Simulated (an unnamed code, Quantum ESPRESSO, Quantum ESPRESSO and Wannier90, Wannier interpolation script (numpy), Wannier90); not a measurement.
## free-standing square Os monolayer, spacing 3.069 A: anomalous Hall and Nernst conductivities from Wannier functions

How large a transverse current does the Berry curvature of free-standing square Os monolayer, spacing 3.069 A drive, and how does it follow the filling?

Main program and level: Quantum ESPRESSO and Wannier90; PBE, plane waves, spinors with spin–orbit coupling; Wannier interpolation.

### Step 1. Set-up

The cell holds 1 atom: 1 Os. Cell: a = 3.069 Å, b = 3.069 Å, c = 14.000 Å, α = 90.0°, β = 90.0°, γ = 90.0°. model lattice. Vacuum lies along c.

 

### Step 2. SCF on spinors

Without spin–orbit coupling the anomalous Hall conductivity of a collinear magnet vanishes, so the run uses two-component states. It also sets the energy scale for the windows of the Wannier step. With the coupling on, the direction of the moments lowers the symmetry and decides which components may be finite.

Starting order: parallel moments, majority spin along (0.00, 0.00, 1.00).

Contents of scf.in:

```
&control
  calculation = 'scf', prefix = 'w', outdir = './tmp', pseudo_dir = './pseudo'
/
&system
  ibrav = 0, nat = 1, ntyp = 1
  ecutwfc = 50
  occupations = 'smearing', smearing = 'mv', degauss = 0.009996
  nbnd = 29
  noncolin = .true., lspinorb = .true.
  starting_magnetization(1) = 0.094, angle1(1) = 0.0000, angle2(1) = 0.0000
/
&electrons
  conv_thr = 1e-09, mixing_beta = 0.4, mixing_mode = 'plain', electron_maxstep = 100
/
CELL_PARAMETERS angstrom
 3.06900000 0.00000000 0.00000000
 0.00000000 3.06900000 0.00000000
 0.00000000 0.00000000 14.00000000
ATOMIC_SPECIES
 Os 1.0 Os.upf
ATOMIC_POSITIONS crystal
 Os 0.00000000 0.00000000 0.50000000
K_POINTS automatic
 7 7 1 0 0 0
```

Started as:

```
$ OMP_NUM_THREADS=1 mpirun -n 2 pw.x -nk 2 -in scf.in > scf.out
```

The program printed:

```text
[excerpt: banner, timings and solver notes left out]
Program PWSCF v.7.5 starts
     bravais-lattice index     =            0
     lattice parameter (alat)  =       5.7996  a.u.
     unit-cell volume          =     889.8533 (a.u.)^3
     number of atoms/cell      =            1
     number of atomic types    =            1
     number of electrons       =        16.00
     number of Kohn-Sham states=           29
     kinetic-energy cutoff     =      50.0000  Ry
     charge density cutoff     =     200.0000  Ry
     scf convergence threshold =      1.0E-09
     mixing beta               =       0.4000
     number of iterations used =            8  plain     mixing
     Exchange-correlation= PBE
                           (   1   4   3   4   0   0   0)
     Noncollinear calculation with spin-orbit
     celldm(1)=   5.799569  celldm(2)=   0.000000  celldm(3)=   0.000000
     celldm(4)=   0.000000  celldm(5)=   0.000000  celldm(6)=   0.000000
     crystal axes: (cart. coord. in units of alat)
               a(1) = (   1.000000   0.000000   0.000000 )
               a(2) = (   0.000000   1.000000   0.000000 )
               a(3) = (   0.000000   0.000000   4.561746 )
     reciprocal axes: (cart. coord. in units 2 pi/alat)
               b(1) = (  1.000000  0.000000  0.000000 )
               b(2) = (  0.000000  1.000000  0.000000 )
               b(3) = (  0.000000  0.000000  0.219214 )
     PseudoPot. # 1 for Os read from file:
     ./pseudo/Os.upf
     Pseudo is Norm-conserving + core correction, Zval = 16.0
     Generated using ONCVPSP code by D. R. Hamann
     atomic species   valence    mass     pseudopotential
     Os               16.00     1.00000     Os( 1.00)
     16 Sym. Ops., with inversion, found
   Cartesian axes
     site n.     atom                  positions (alat units)
         1        Os     tau(   1) = (   0.0000000   0.0000000   2.2808732  )
     number of k points=    10  Marzari-Vanderbilt smearing, width (Ry)=  0.0100
                       cart. coord. in units 2pi/alat
        k(    1) = (   0.0000000   0.0000000   0.0000000), wk =   0.0204082
        k(    2) = (   0.0000000   0.1428571   0.0000000), wk =   0.0816327
        k(    3) = (   0.0000000   0.2857143   0.0000000), wk =   0.0816327
        k(    4) = (   0.0000000   0.4285714   0.0000000), wk =   0.0816327
        k(    5) = (   0.1428571   0.1428571   0.0000000), wk =   0.0816327
        k(    6) = (   0.1428571   0.2857143   0.0000000), wk =   0.1632653
        k(    7) = (   0.1428571   0.4285714   0.0000000), wk =   0.1632653
        k(    8) = (   0.2857143   0.2857143   0.0000000), wk =   0.0816327
[... cut ...]
          k = 0.1429 0.4286 0.0000 (  5308 PWs)   bands (ev):
   -87.4516 -86.4491 -55.5207 -55.2136 -43.6566 -43.5260 -42.7068 -42.4820
    -4.2124  -3.9355  -3.4346  -3.3102  -3.0675  -2.4086  -2.3613  -1.8177
    -0.7435  -0.6621  -0.5014   0.2355   2.5803   3.2868   3.5369   4.3841
     6.0185   6.1716   6.6886   7.0267   7.5586
          k = 0.2857 0.2857 0.0000 (  5327 PWs)   bands (ev):
   -87.4519 -86.4495 -55.5227 -55.2153 -43.6623 -43.5262 -42.7104 -42.4917
    -3.9204  -3.5443  -3.2839  -3.1817  -2.8225  -2.8184  -2.0903  -1.8634
    -1.8010  -1.3240  -0.9572  -0.7739   3.2432   4.0888   5.3620   5.5344
     6.5122   6.6800   6.8447   7.0779   7.0971
          k = 0.2857 0.4286 0.0000 (  5295 PWs)   bands (ev):
   -87.4485 -86.4460 -55.5295 -55.2206 -43.6888 -43.5325 -42.7142 -42.5185
    -4.0744  -3.8018  -3.1923  -3.1634  -2.7444  -2.4054  -2.1713  -1.5289
    -1.3672  -0.5707   0.1886   0.9624   3.3783   4.0741   4.7043   5.6451
     6.9560   7.1161   7.5503   7.9566   8.3904
          k = 0.4286 0.4286 0.0000 (  5266 PWs)   bands (ev):
   -87.4450 -86.4424 -55.5362 -55.2258 -43.7144 -43.5377 -42.7183 -42.5458
    -4.5373  -3.7898  -3.5669  -3.1346  -3.0479  -2.0833  -1.8666  -0.5006
    -0.4102   0.3503   1.3016   1.9921   3.7085   4.2852   5.7722   6.0889
     6.8185   7.2433   8.2672   8.4797   8.7182
     the Fermi energy is    -1.5831 ev
!    total energy              =    -202.35099860 Ry
     estimated scf accuracy    <          9.0E-10 Ry
     smearing contrib. (-TS)   =       0.00058711 Ry
     internal energy E=F+TS    =    -202.35158571 Ry
     The total energy is F=E-TS. E is the sum of the following terms:
     one-electron contribution =    -392.50706024 Ry
     hartree contribution      =     192.43203473 Ry
     xc contribution           =     -40.97890180 Ry
     ewald contribution        =      38.70234160 Ry
     total magnetization       =    -0.00    -0.00     2.45 Bohr mag/cell
     absolute magnetization    =     2.51 Bohr mag/cell
     convergence has been achieved in  16 iterations
     XML data file, charge density, pseudopotentials, collected wavefunctions
     Called by init_run:
     Called by electrons:
     Called by c_bands:
     Called by *egterg:
     Called by h_psi:
                                        0.00s GPU  (     411 calls)
     General routines
     Parallel routines
=------------------------------------------------------------------------------=
   JOB DONE.
=------------------------------------------------------------------------------=
=------------------------------------------------------------------------------=
   JOB DONE.
=------------------------------------------------------------------------------=
```

Run time: 43 s. Hardware: 2 MPI ranks of Arm Neoverse V2, shared host; 86 s of CPU time.

This step gave:

```yaml
fermi_energy: -1.583 eV
magnetization: 0, 0, 2.45 μB
absolute_magnetization: 2.51 μB
```

Spin moment in the sphere by atom:

```
atom  x (μB)  y (μB)  z (μB)  size
 Os1    0.00    0.00    2.14  2.14
```

The run ends ferromagnetic, in the typed pattern.

### Step 3. States along a path

A path that lies mostly off the mesh serves as the test of the interpolation.

Contents of bands.in:

```
&control
  calculation = 'bands', prefix = 'w', outdir = './tmp', pseudo_dir = './pseudo', verbosity = 'low'
/
&system
  ibrav = 0, nat = 1, ntyp = 1
  ecutwfc = 50
  occupations = 'smearing', smearing = 'mv', degauss = 0.009996
  nbnd = 29
  noncolin = .true., lspinorb = .true.
  starting_magnetization(1) = 0.094, angle1(1) = 0.0000, angle2(1) = 0.0000
/
&electrons
  conv_thr = 1e-09, mixing_beta = 0.4, mixing_mode = 'plain', electron_maxstep = 100, diago_full_acc = .true.
/
CELL_PARAMETERS angstrom
 3.06900000 0.00000000 0.00000000
 0.00000000 3.06900000 0.00000000
 0.00000000 0.00000000 14.00000000
ATOMIC_SPECIES
 Os 1.0 Os.upf
ATOMIC_POSITIONS crystal
 Os 0.00000000 0.00000000 0.50000000
K_POINTS crystal_b
4
 0.00000000 0.00000000 0.00000000 10
 0.00000000 0.50000000 0.00000000 10
 0.50000000 0.50000000 0.00000000 10
 0.00000000 0.00000000 0.00000000 10
```

Started as:

```
$ OMP_NUM_THREADS=1 mpirun -n 2 pw.x -nk 2 -in bands.in > bands.out
```

The program printed:

```text
[excerpt: banner, timings and solver notes left out]
[banner, memory and clock lines left out]
     bravais-lattice index     =            0
     lattice parameter (alat)  =       5.7996  a.u.
     unit-cell volume          =     889.8533 (a.u.)^3
     number of atoms/cell      =            1
     number of atomic types    =            1
     number of electrons       =        16.00
     number of Kohn-Sham states=           29
     kinetic-energy cutoff     =      50.0000  Ry
     charge density cutoff     =     200.0000  Ry
     Exchange-correlation= PBE
[...]
-1.3208  -0.7915  -0.2458  -0.1234   0.2961   0.6438   2.9490   3.1178
     4.0604   4.2342   4.5928   4.8482   7.5556
          k = 0.0000 0.0000 0.0000 (  5355 PWs)   bands (ev):
   -87.4592 -86.4568 -55.4962 -55.1940 -43.5601 -43.5012 -42.6919 -42.3858
    -6.4166  -5.8277  -4.5645  -3.8119  -3.7536  -2.6865  -1.8724  -1.3182
    -1.3053  -0.6605  -0.3219  -0.0900   0.3320   0.3699   2.8728   3.0416
     3.9709   4.1400   4.5200   4.7777   7.4656
     XML data file, pseudopotentials, collected wavefunctions
                                        0.00s GPU  (     788 calls)
                                        0.00s GPU  (     788 calls)
```

Run time: 52 s. Hardware: 2 MPI ranks; 1.7 min of CPU time.

### Step 4. States on the Wannier mesh

This interface needs every point of a uniform mesh, without symmetry, and many empty states for the outer window.

Contents of nscf.in:

```
&control
  calculation = 'nscf', prefix = 'w', outdir = './tmp', pseudo_dir = './pseudo', verbosity = 'low'
/
&system
  ibrav = 0, nat = 1, ntyp = 1
  ecutwfc = 50
  occupations = 'smearing', smearing = 'mv', degauss = 0.009996
  nbnd = 89
  noncolin = .true., lspinorb = .true.
  starting_magnetization(1) = 0.094, angle1(1) = 0.0000, angle2(1) = 0.0000
  nosym = .true., noinv = .true.
/
&electrons
  conv_thr = 1e-09, mixing_beta = 0.4, mixing_mode = 'plain', electron_maxstep = 100, diago_full_acc = .true.
/
CELL_PARAMETERS angstrom
 3.06900000 0.00000000 0.00000000
 0.00000000 3.06900000 0.00000000
 0.00000000 0.00000000 14.00000000
ATOMIC_SPECIES
 Os 1.0 Os.upf
ATOMIC_POSITIONS crystal
 Os 0.00000000 0.00000000 0.50000000
K_POINTS crystal
25
 0.0000000000 0.0000000000 0.0000000000 0.04000000
 0.0000000000 0.2000000000 0.0000000000 0.04000000
 0.0000000000 0.4000000000 0.0000000000 0.04000000
 ... (the rest of the uniform mesh)
```

Started as:

```
$ OMP_NUM_THREADS=1 mpirun -n 2 pw.x -nk 2 -in nscf.in > nscf.out
```

The program printed:

```text
[excerpt: banner, timings and solver notes left out]
[banner, memory and clock lines left out]
     bravais-lattice index     =            0
     lattice parameter (alat)  =       5.7996  a.u.
     unit-cell volume          =     889.8533 (a.u.)^3
     number of atoms/cell      =            1
     number of atomic types    =            1
     number of electrons       =        16.00
     number of Kohn-Sham states=           89
     kinetic-energy cutoff     =      50.0000  Ry
     charge density cutoff     =     200.0000  Ry
[...]
17.4105  18.0415  18.2084  18.4177  18.4761  18.5300  18.6365  18.7425
    19.0600  19.3389  19.4066  20.1859  20.4187  20.7851  20.8539  21.1418
    21.5603  21.7899  22.0347  22.4667  22.4838  22.7530  22.9282  23.2192
    23.3787  23.6634  23.7675  23.9811  24.0371  24.1441  24.4272  24.4275
    24.8983
     the Fermi energy is    -1.4280 ev
     (compare with:    -1.5831 eV, computed in scf)
     XML data file, pseudopotentials, collected wavefunctions
                                        0.00s GPU  (     839 calls)
                                        0.00s GPU  (     839 calls)
```

Run time: 3.3 min. Hardware: 2 MPI ranks; 6.6 min of CPU time.

### Step 5. Overlaps, projections and spin matrices

Overlaps between neighbouring points give spreads and the position operator; the spin matrices serve the spin current.

Contents of pw2wan.in:

```
&inputpp
  outdir = './tmp', prefix = 'w', seedname = 'w'
  write_mmn = .true., write_amn = .true., write_spn = .true., spn_formatted = .true.
/
```

Started as:

```
$ OMP_NUM_THREADS=1 mpirun -n 2 pw2wannier90.x -in pw2wan.in > pw2wannier90.out
```

The program printed:

```text
[excerpt: banner, timings and solver notes left out]
[banner, memory and clock lines left out]
     Reading nscf_save data
     ./tmp/w.save/
     IMPORTANT: XC functional enforced from input :
     Exchange-correlation= PBE
                           (   1   4   3   4   0   0   0)
     Any further DFT definition will be discarded
     Please, verify this is what you really want
     Reading collected, re-writing distributed wavefunctions
      Spin CASE ( non-collinear )
  Wannier mode is: standalone
  -----------------
  *** Reading nnkp
  -----------------
[...]
0.000000    0.000000    2.280873  1  1  1    1.000000
[... cut ...]
  *** Compute  A projections
  Number of local k points =       25
  AMN calculated
  ---------------
  *** Compute  M
  ---------------
  Number of local k points =       25
  MMN calculated
  ------------------
  *** Compute  Spin
  ------------------
  Number of local k points =       25
  SPIN calculated
  *** Orbital terms are not computed
  *** SHC terms are not computed
  ----------------
  *** Write bands
  ----------------
  *** Plot info is not printed
  *** Parity info is not printed
  ------------
  *** Stop pp
  ------------
     Internal routines:
     Internal routines:
```

The job ended after 25 s (2 MPI ranks; 50 s of CPU time).

### Step 6. Wannier90

The subspace is chosen for smoothness across the zone with the frozen states kept; with no localisation steps the functions are the projections of the trial orbitals on that subspace.

Contents of w.win:

```
num_wann = 18
num_bands = 81
exclude_bands = 1-8
dis_win_max = 24.02
dis_froz_max = 1.42
dis_num_iter = 100
dis_conv_tol = 1e-7
dis_mix_ratio = 0.8
num_iter = 0
conv_tol = 1e-6
conv_window = 4
num_print_cycles = 50
guiding_centres = true
spinors = true
spn_formatted = true
write_u_matrices = true
begin projections
f=0.000000,0.000000,0.500000:s;p;d
end projections
begin unit_cell_cart
ang
 3.06900000 0.00000000 0.00000000
 0.00000000 3.06900000 0.00000000
 0.00000000 0.00000000 14.00000000
end unit_cell_cart
begin atoms_frac
Os 0.00000000 0.00000000 0.50000000
end atoms_frac
mp_grid = 5 5 1
begin kpoints
 0.0000000000 0.0000000000 0.0000000000
 0.0000000000 0.2000000000 0.0000000000
 0.0000000000 0.4000000000 0.0000000000
 ... (the rest of the uniform mesh)
end kpoints
```

Started as:

```
$ OMP_NUM_THREADS=1 mpirun -n 2 wannier90.x w > wannier90.out
```

The program printed:

```text
[excerpt: banners, tables of k-points and intermediate centres left out]
                                    SYSTEM
                                    ------
                              Lattice Vectors (Ang)
                    a_1     3.069000   0.000000   0.000000
                    a_2     0.000000   3.069000   0.000000
                    a_3     0.000000   0.000000  14.000000
                   Unit Cell Volume:     131.86265  (Ang^3)
                        Reciprocal-Space Vectors (Ang^-1)
                    b_1     2.047307   0.000000   0.000000
                    b_2     0.000000   2.047307   0.000000
                    b_3     0.000000   0.000000   0.448799
 *----------------------------------------------------------------------------*
 |   Site       Fractional Coordinate          Cartesian Coordinate (Ang)     |
 +----------------------------------------------------------------------------+
 | os   1   0.00000   0.00000   0.50000   |    0.00000   0.00000   7.00000    |
 *----------------------------------------------------------------------------*
                                ------------
                                K-POINT GRID
                                ------------
             Grid size =  5 x  5 x  1      Total points =   25
 *---------------------------------- MAIN ------------------------------------*
 |  Number of Wannier Functions               :                18             |
 |  Number of Objective Wannier Functions     :                18             |
 |  Number of input Bloch states              :                81             |
 |  Output verbosity (1=low, 5=high)          :                 1             |
[... cut ...]
 |  Iter     Omega_I(i-1)      Omega_I(i)      Delta (frac.)    Time   |<-- DIS
 +---------------------------------------------------------------------+<-- DIS
[... further iterations ...]
             <<<      Delta < 1.000E-07  over  3 iterations     >>>
             <<< Disentanglement convergence criteria satisfied >>>
        Final Omega_I    19.67604250 (Ang^2)
 +----------------------------------------------------------------------------+
 Writing checkpoint file w.chk... done
 *------------------------------- WANNIERISE ---------------------------------*
[... further iterations ...]
 | Iter  Delta Spread     RMS Gradient      Spread (Ang^2)  |<-- CONV
 +--------------------------------------------------------------------+<-- CONV
 Initial State
      0     0.321E+02     0.0000000000       32.0557372016  <-- CONV
 Final State
  WF centre and spread    1  (  0.000000, -0.000000,  7.000000 )     2.17212151
  WF centre and spread    2  (  0.000000,  0.000000,  7.000000 )     2.24185138
  WF centre and spread    3  ( -0.000000,  0.000000,  7.000000 )     3.18024495
  WF centre and spread    4  (  0.000000,  0.000000,  7.000000 )     2.83125485
  WF centre and spread    5  (  0.000000, -0.000000,  7.000000 )     2.69233692
  WF centre and spread    6  (  0.000000, -0.000000,  7.000000 )     2.77456034
  WF centre and spread    7  (  0.000000, -0.000000,  7.000000 )     2.69233692
  WF centre and spread    8  ( -0.000000,  0.000000,  7.000000 )     2.77456034
  WF centre and spread    9  (  0.000000, -0.000000,  7.000000 )     1.02777036
  WF centre and spread   10  (  0.000000,  0.000000,  7.000000 )     1.13140374
  WF centre and spread   11  ( -0.000000,  0.000000,  7.000000 )     1.08446695
  WF centre and spread   12  (  0.000000,  0.000000,  7.000000 )     1.16070646
  WF centre and spread   13  ( -0.000000, -0.000000,  7.000000 )     1.08446695
  WF centre and spread   14  (  0.000000, -0.000000,  7.000000 )     1.16070646
  WF centre and spread   15  (  0.000000, -0.000000,  7.000000 )     0.94462095
  WF centre and spread   16  ( -0.000000,  0.000000,  7.000000 )     0.95543364
  WF centre and spread   17  ( -0.000000,  0.000000,  7.000000 )     1.04601899
  WF centre and spread   18  (  0.000000,  0.000000,  7.000000 )     1.10087548
  Sum of centres and spreads (  0.000000, -0.000000,126.000000 )    32.05573720
         Spreads (Ang^2)       Omega I      =    19.676042503
        ================       Omega D      =     0.003543729
                               Omega OD     =    12.376150970
    Final Spread (Ang^2)       Omega Total  =    32.055737202
 Writing checkpoint file w.chk... done
 *---------------------------------------------------------------------------*
 |                               PLOTTING                                    |
 *---------------------------------------------------------------------------*
 All done: wannier90 exiting
```

Read from the output:

```
gauge-invariant spread : 19.68 Å²
diagonal spread        : 0.003544 Å²
off-diagonal spread    : 12.38 Å²
total spread           : 32.06 Å²
```

[end of part 1 of 3]

[Logs and program files are shortened in this print: banners, set-up blocks, solver, clock and traceback lines can be left out without a mark of their own.]

[Logs are printed without paths, hosts, clocks, repeated set-up lines and the standing remarks that a program may print on its own settings, such as how far it seeks lower states.]

[Hosts, paths, dates, database ids (printed as entryN), source tags and the programs' standing remarks are cut or masked in the printed files.]

[Where a cell is said to come from a database of computed structures, the database is the Materials Project.]

[Lattice constants of own cells that a recipe calls measured were typed without a cited source.]
